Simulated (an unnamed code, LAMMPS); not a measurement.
# Glassy 75P2O5-12Na2O-12BaO (mol %) (141 atoms): a short ab initio trajectory, part 2 of 3

Aim: follow glassy 75P2O5-12Na2O-12BaO (mol %) (141 atoms) for a short time with forces from DFT, then look at structure and electrons in the last frame.

unnamed code; Kohn-Sham DFT, PBE, PAW (set soft_2), plane waves.

The cell: 36 P, 6 Na, 3 Ba and 96 O. The quench rate of 25 K/ps is many orders above laboratory rates. The network of bonds at the start is that of the classical potential that made the cell. Only the Γ point is sampled, in a cell whose shortest periodic width is 13 Å. The levels lack spin–orbit coupling.

So far. Step 3 (Dynamics started at 600 K): Mean square displacement from the first frame to the last: P 0.071 Å², Na 0.097 Å², Ba 0.061 Å², O 0.20 Å².

## Step 3: Dynamics started at 600 K (continued)

The mean square displacement by time lag:

```
time lag (fs)  Ba (Å²)  Na (Å²)   O (Å²)   P (Å²)
          1.0   1.1e-5   3.3e-5   1.2e-4   6.8e-5
          2.0   4.3e-5   1.3e-4   4.7e-4   2.7e-4
          4.0   1.7e-4   5.2e-4  0.00187  0.00108
          7.0   5.3e-4  0.00159  0.00554  0.00321
          9.0   8.8e-4  0.00261  0.00889  0.00516
         11.0  0.00133  0.00386   0.0128  0.00744
         12.0  0.00158  0.00457   0.0149  0.00868
         14.0  0.00216  0.00617   0.0194   0.0113
         17.0  0.00319  0.00896   0.0266   0.0154
         19.0  0.00399   0.0111   0.0315   0.0183
         21.0  0.00488   0.0134   0.0364   0.0211
         22.0  0.00536   0.0146   0.0388   0.0225
         24.0  0.00639   0.0171   0.0437   0.0252
         27.0  0.00809   0.0212   0.0508   0.0292
         29.0  0.00933   0.0241   0.0555   0.0318
         31.0   0.0107   0.0271   0.0601   0.0342
         32.0   0.0113   0.0287   0.0624   0.0354
         34.0   0.0128   0.0318   0.0669   0.0377
         37.0   0.0151   0.0366   0.0736   0.0406
         39.0   0.0167   0.0399   0.0780   0.0424
         41.0   0.0184   0.0433   0.0823   0.0438
```

Over the second half of 82 fs the temperature averages 833 K with swings of 33 K r.m.s. The conserved energy stays within 0.16 meV/atom, peak to peak. From first frame to last O has the largest mean square displacement, 0.20 Å² at the end; the farthest move is 0.85 Å. The mean temperature of 833 K lies well off the 600 K of the input: without a thermostat, the energy that the start releases heats the cell. The count of bonds goes from 195 in the first frame to 198 in the last, by one set of cutoffs: 3 pairs passed out of them and 6 came within. The run spans 0.08 ps, too short for its means to be equilibrium values.

## Step 4: Distances and neighbours late in the run

The g(r) is a mean over the second half; what follows it is taken at the last frame.

Density 2.69 g/cm³, 14.01 Å³ an atom.

Mean of 15 frames. g(r), total and by pair (bins of 0.2 Å):

```
r (Å)  total   O-O   O-P  O-Na  O-Ba   P-P  P-Na
 1.40   1.30  0.00  3.74  0.00  0.00  0.00  0.00
 1.60   3.01  0.00  8.65  0.00  0.00  0.00  0.00
 1.80   0.38  0.00  1.08  0.00  0.00  0.00  0.00
 2.00   0.03  0.00  0.04  0.25  0.00  0.00  0.00
 2.20   0.19  0.19  0.01  1.67  0.00  0.00  0.00
 2.40   1.21  2.26  0.03  2.46  0.29  0.00  0.00
 2.60   1.72  3.38  0.03  1.43  2.07  0.00  0.00
 2.80   0.63  0.88  0.17  0.86  2.46  0.53  0.00
 3.00   0.73  0.76  0.28  0.56  0.78  3.26  0.36
 3.20   0.83  0.84  0.51  0.63  0.95  2.47  1.49
 3.40   0.90  0.85  1.09  0.61  0.22  0.17  3.00
 3.60   0.95  0.63  1.48  0.90  0.66  0.24  1.77
 3.80   1.18  0.79  1.84  1.02  0.69  0.36  2.26
 4.00   1.25  0.85  2.03  0.92  0.52  0.63  1.07
 4.20   1.04  0.85  1.27  1.31  0.80  0.77  1.09
 4.40   1.00  1.08  0.78  1.03  0.61  1.49  1.18
 4.60   1.08  1.26  0.69  1.44  1.04  1.81  0.98
 4.80   1.13  1.35  0.76  1.41  1.37  1.49  0.62
 5.00   1.04  1.19  0.83  1.05  1.69  1.18  0.55
 5.20   0.98  1.00  0.85  0.90  1.39  1.50  0.78
 5.40   0.93  0.94  0.89  0.94  0.87  0.96  1.25
 5.60   0.97  0.92  1.03  0.88  1.31  0.85  1.08
 5.80   1.01  0.89  1.19  1.20  0.97  0.54  1.32
 6.00   0.97  0.86  1.19  0.70  0.99  0.74  0.90
 6.20   0.98  0.93  1.08  1.09  0.77  0.69  0.84
```

Bonds by pair of elements; cutoffs follow the first minimum of g(r), held within bounds set by covalent radii, and pairs that aren't listed don't count as bonded:

```
pair A-B  cutoff (Å)  bonds  mean length (Å)  spread (Å)  shortest (Å)  B about A  A about B
     O-P        2.11    146             1.59       0.098          1.42       1.52       4.06
    O-Na        3.08     33             2.50       0.262          1.95      0.344        5.5
    O-Ba        3.29     19             2.83       0.237          2.51      0.198       6.33
```

How many atoms have how many bonded neighbours:

```
element  mean   1   2   3   4  5  6  7
     Ba  6.33   0   0   0   0  0  2  1
     Na   5.5   0   0   0   1  1  4  0
      O  2.06  13  64  19   0  0  0  0
      P  4.06   0   0   0  34  2  0  0
```

Bond angles (no mean is given where the spread exceeds 20°):

```
 angle  count  mean (°)  spread (°)
 O-P-O    224       109        12.6
O-Na-O     76         -           -
O-Ba-O     51         -           -
 P-O-P     50       142          15
Na-O-P     39         -           -
```

Oxygen atoms by the number of network formers (Si, P, Ge, B, Al, As, Ga) bound to them:

```
network formers bound to O  O atoms  per cent
                         0        0         0
                         1       46      47.9
                         2       50      52.1
```

Network units: each former by its oxygen neighbours and how many of them bridge to another former:

```
former  O neighbours  bridging O  atoms
     P             4           2     13
     P             4           3     20
     P             4           4      1
     P             5           5      2
```

Bond length by coordination (bonds to H left out):

```
element  coordination  atoms  mean bond length (Å)
     Ba             6      2                  2.80
     Ba             7      1                  2.88
     Na             4      1                  2.45
     Na             5      1                  2.51
     Na             6      4                   2.5
      O             1     13                  1.47
      O             2     64                  1.75
      O             3     19                  2.20
      P             4     34                  1.59
      P             5      2                  1.66
```

Rings of the network by King's shortest-path rule, up to 12 atoms, one path for each pair of neighbours; H, halogens, alkali and alkaline-earth atoms are left out, and the last column divides by all other atoms, bonded or not:

```
ring size (atoms)  rings  per network atom
               10      3             0.023
               12      4              0.03
```

For some of the pairs, g(r) has its first main peak near 2.5 Å (O-O), 1.6 Å (O-P), 2.3 Å (O-Na), 2.7 Å (O-Ba), 3.1 Å (P-P) and 3.4 Å (P-Na). With the cutoffs above, 67 % of Ba atoms have 6, 67 % of Na atoms have 6, 67 % of O atoms have 2 and 94 % of P atoms have 4 bonded neighbours. The O-P-O angle averages 109° with a spread of 13°. 52 % of the oxygens bridge two formers (P) and 48 % are non-bridging. The commonest P unit has 4 oxygens, 3 of them shared with other formers (20 of 36 atoms). Rings of 12 atoms are the most common (57 % of those counted); sizes run from 10 to 12, where the search stops.

## Step 5: Single point at the last frame

The last frame is solved once more, with the analyses that the dynamics left out.

Contents of input.yaml:

```yaml
crystal:
  lattice:
    - [12.54738, 0.0, 0.0]
    - [0.0, 12.54738, 0.0]
    - [0.0, 0.0, 12.54738]
  atoms:
    - { symbol: P, position: [0.78859, 0.6159, 0.40172] }
    - { symbol: P, position: [0.25293, 0.89971, 0.86896] }
    - { symbol: P, position: [0.97387, 0.37297, 0.11144] }
    - { symbol: P, position: [0.27738, 0.46416, 0.91675] }
    - { symbol: P, position: [0.49684, 0.53951, 0.53167] }
    - { symbol: P, position: [0.95613, 0.512, 0.92064] }
    - { symbol: P, position: [0.1651, 0.91707, 0.09531] }
    - { symbol: P, position: [0.02325, 0.83866, 0.56616] }
    - { symbol: P, position: [0.34662, 0.71114, 0.63521] }
    - { symbol: P, position: [0.06731, 0.72236, 0.19986] }
    - { symbol: P, position: [0.64742, 0.57132, 0.2001] }
    - { symbol: P, position: [0.54687, 0.16119, 0.78212] }
    - { symbol: P, position: [0.7676, 0.27679, 0.01574] }
    - { symbol: P, position: [0.47457, 0.80179, 0.8396] }
    - { symbol: P, position: [0.47139, 0.57412, 0.89773] }
    - { symbol: P, position: [0.84661, 0.15196, 0.35383] }
    - { symbol: P, position: [0.32349, 0.36944, 0.48633] }
    - { symbol: P, position: [0.69807, 0.55381, 0.62129] }
    - { symbol: P, position: [0.00375, 0.27373, 0.47994] }
    - { symbol: P, position: [0.17282, 0.1042, 0.77527] }
    - { symbol: P, position: [0.25761, 0.90922, 0.50475] }
    - { symbol: P, position: [0.68134, 0.79454, 0.70424] }
    - { symbol: P, position: [0.42529, 0.67718, 0.23821] }
    - { symbol: P, position: [0.62989, 0.25207, 0.38777] }
    - { symbol: P, position: [0.38825, 0.90989, 0.17688] }
    - { symbol: P, position: [0.5623, 0.94276, 0.03614] }
    - { symbol: P, position: [0.77163, 0.65576, 0.98873] }
    - { symbol: P, position: [0.86022, 0.9121, 0.3876] }
    - { symbol: P, position: [0.42384, 0.26058, 0.96855] }
    - { symbol: P, position: [0.5688, 0.33628, 0.16315] }
    - { symbol: P, position: [0.26119, 0.65341, 0.06789] }
    - { symbol: P, position: [0.34337, 0.25439, 0.67173] }
    [... 103 atom lines left out ...]
    - { symbol: O, position: [0.37424, 0.64503, 0.13022] }
    - { symbol: O, position: [0.5121, 0.53093, 0.41253] }
    - { symbol: O, position: [0.96658, 0.66622, 0.18141] }
    - { symbol: O, position: [0.34077, 0.17975, 0.98271] }
    - { symbol: O, position: [0.61868, 0.76059, 0.43654] }
    - { symbol: O, position: [0.43652, 0.80145, 0.21867] }
kpoints:
  mp_grid: { grid: [1, 1, 1] }
hamiltonian:
  xc: pbe
scf:
  occupations: { method: fixed }
output:
  forces: true
  stress: true
  populations: true
  dos:
    method: { smearing: { sigma: 0.15 } }
    de: 0.1
    projected: { site_lists: { Ba: [Ba], Na: [Na], O: [O], P: [P] } }
  eigenvalues: true
  write_density: true
  write_potential: true
  volumetric_format: npy
  elf: true
```

The run is started by

```bash
> dft run input.yaml --threads 4 --pin off --max-ram 8192MiB --backend cpu --events-out ev --progress --plain --runs-dir out
```

Numbers of over 12 decimals in the logs are rounded to 6 here.

What it wrote:

```text
[...]
Crystal: 141 atoms, lattice volume = 1975.419 Å³
Basis set: ecut = 420 eV, 38497 PW (Γ), exchange–correlation on 180×180×180 points (8 copies of the dense FFT grid, shifted against one another)
Bands: 561, of which v1, the nominal top of the filled ones, is band 420 counted from 1 (419 counted from 0)
Symmetry: 1 space group operations
[...]
k-points: 1
[...]
SCF iter   1: F=—  HF=-108480.387103 eV  |F-HF|=—  |Δ(HF+E_count)|=         —  Δρ=3.91e-3  dr2=3.16e-1  ethr=1.77e-3  ⟨swp⟩=6.0  Hψ=2385  notcnv=0  defer=139
[...]
SCF iter  10: F=-108480.359987 eV  HF=-108480.359987 eV  |F-HF|=6.55e-10  |Δ(HF+E_count)|=   6.63e-8  Δρ=1.49e-6  dr2=4.05e-8  ethr=1.19e-11  ⟨swp⟩=32.0  Hψ=7069  notcnv=0
SCF 1 converged in 10 iterations: F = -108480.359987 eV  dr2 = 4.05e-8
[...]
SCF converged after 10 iterations
Free energy (F): -108480.359987 eV
[...]
Internal energy: -108480.359987 eV  (E = F + TS)
E sigma→0 (E₀):  -108480.359987 eV
Fermi energy:    3.247594 eV
[...]
--- Forces (eV/Å), atoms counted from 1 ---
  atom   1  P     -1.05989461     0.14396056    -0.85234735
  atom   2  P     -1.48561502    -0.47656221    -0.81471789
  atom   3  P      2.22919428     2.57029463     1.46563520
  atom   4  P      0.59706353     1.34844743     0.00184136
  atom   5  P     -2.10234462    -1.79340108    -2.23615062
  atom   6  P      1.01011613     0.95411867     2.32927966
  atom   7  P      3.31228553    -2.19768679    -1.27140188
  atom   8  P      0.64014036     1.42553887     2.62583117
  atom   9  P     -0.68087753    -0.28417144    -2.07819531
  atom  10  P      1.73708772    -2.45780035    -1.82016240
  atom  11  P      0.17681499     2.75107715     0.63606541
  atom  12  P     -3.37003318    -0.51134624    -2.06782869
  atom  13  P     -0.00488439     0.08690175     0.39018552
  atom  14  P      0.56213856     1.31435105     1.92849512
[...]
atom 140  O      0.05704116    -2.81393422    -0.50340329
  atom 141  O      1.12045094    -0.60527449     1.90822089
  max |Σ_I F_I| component: 6.51e-5 eV/Å
--- Stress (GPa, compression-positive) ---
       -0.877030      -0.197861       0.092231
       -0.197861      -1.144579      -1.062935
        0.092230      -1.062935      -1.962904
  P = ⅓ Tr σ = -1.3282 GPa (-13.282 kbar)
--- Band table (eV) ---
[...]
--- Löwdin populations: 141 sites ---
  site symbol       q [e]
     0      P      2.7632
     1      P      2.8813
     2      P      2.8324
[...]
140      O      6.7345
  spilling = 0.016658 (of n_electrons = 840.000000)
```

Run time: 58 s. Hardware: 4 threads of Arm Neoverse V2, shared host; peak memory 3.1 GiB.

Read from the output:

* free energy: -108480.3600 eV
* free energy per atom: -769.3643 eV/atom
* SCF cycles: 10
* pressure: -1.328 GPa
* r.m.s. force component: 1.325 eV/Å
* longest force: 6.237 eV/Å
* Fermi energy: 3.248 eV
* gap (highest filled to lowest empty level): 2.958 eV
* spilling of the projection: 0.01666

Neighbours are counted within 2.11 Å (O-P), 3.08 Å (O-Na), 3.29 Å (O-Ba), the cutoffs taken from the dynamics.

Length of the force by element and coordination:

```
element  coordination  atoms  mean length of the force (eV/Å)  spread  least   most
     Ba           all      3                            0.629   0.262  0.268  0.880
     Ba             6      2                            0.503   0.235  0.268  0.739
     Ba             7      1                            0.880       0  0.880  0.880
     Na           all      6                            0.707   0.625  0.114   2.01
     Na             4      1                             2.01       0   2.01   2.01
     Na             5      1                            0.735       0  0.735  0.735
     Na             6      4                            0.375   0.227  0.114  0.726
      O           all     96                             1.87   0.852  0.620   4.39
      O             1     13                             1.71    1.11  0.652   3.83
      O             2     64                             1.96   0.736  0.620   3.98
      O             3     19                             1.65   0.946  0.630   4.39
      P           all     36                             2.79    1.20  0.400   6.24
      P             4     34                             2.83    1.22  0.400   6.24
      P             5      2                             2.23   0.168   2.06   2.40
```

Löwdin charges by element and coordination (they lack the spilled electrons, 0.099 e an atom on average):

```
element  coordination  atoms  mean charge (e)  spread   least    most
     Ba           all      3             1.83  0.0038    1.82    1.83
     Ba             6      2             1.83  7.0e-4    1.83    1.83
     Ba             7      1             1.82       0    1.82    1.82
     Na           all      6            0.781  0.0143   0.768   0.807
     Na             4      1            0.807       0   0.807   0.807
     Na             5      1            0.791       0   0.791   0.791
     Na             6      4            0.772  0.0052   0.768   0.780
      O           all     96           -0.759  0.0595  -0.902  -0.664
      O             1     13           -0.774  0.0359  -0.856  -0.728
      O             2     64           -0.742   0.052  -0.868  -0.664
      O             3     19           -0.807  0.0668  -0.902  -0.674
      P           all     36             2.13  0.0699    2.00    2.32
      P             4     34             2.13  0.0711    2.00    2.32
      P             5      2             2.17  0.0196    2.15    2.19
```

States in the cell by windows of 1 eV, zero at the Fermi level; the larger projections on atomic orbitals stand beside the total:

```
from (eV)  to (eV)  total   O p  P p  O s
      -10       -9   20.2  12.8  4.1  1.3
       -9       -8   18.3  12.1  4.2  0.9
       -8       -7   17.1  11.4  3.6  1.1
       -7       -6   31.1  21.9  3.5  3.7
       -6       -5   62.3  46.8  6.1  6.4
       -5       -4   77.6  63.7  5.6  5.3
       -4       -3   75.3  66.1  3.6  3.1
       -3       -2   90.0  81.9  3.7  1.8
       -2       -1   95.6  89.6  2.8  0.7
       -1        0   42.2  40.3  0.7  0.2
        0        1    1.8   1.7  0.0  0.0
        1        2    0.0   0.0  0.0  0.0
        2        3    1.1   0.3  0.2  0.2
        3        4    4.9   1.0  0.7  0.8
        4        5   17.2   3.9  3.2  2.2
```

With fixed occupations the program's Fermi level is the highest filled level; weight inside the gap is the broadening of levels at its edges.

Between -26 and -10 eV lie 296 more states.

The levels nearest the highest filled one (over half full), pooled over k-points and spins:

```
level less the highest filled one (eV)  occupation
                                -0.308           2
                                -0.213           2
                                -0.207           2
                                -0.199           2
                                -0.156           2
                                     0           2
                                  2.96           0
                                  3.30           0
                                  3.85           0
                                  4.11           0
                                  4.28           0
                                  4.38           0
```

[end of part 2 of 3]

[Logs are printed without paths, hosts, clocks, repeated set-up lines and the standing remarks that a program may print on its own settings, such as how far it seeks lower states.]

[Hosts, paths, dates, database ids (printed as entryN), source tags and the programs' standing remarks are cut or masked in the printed files.]
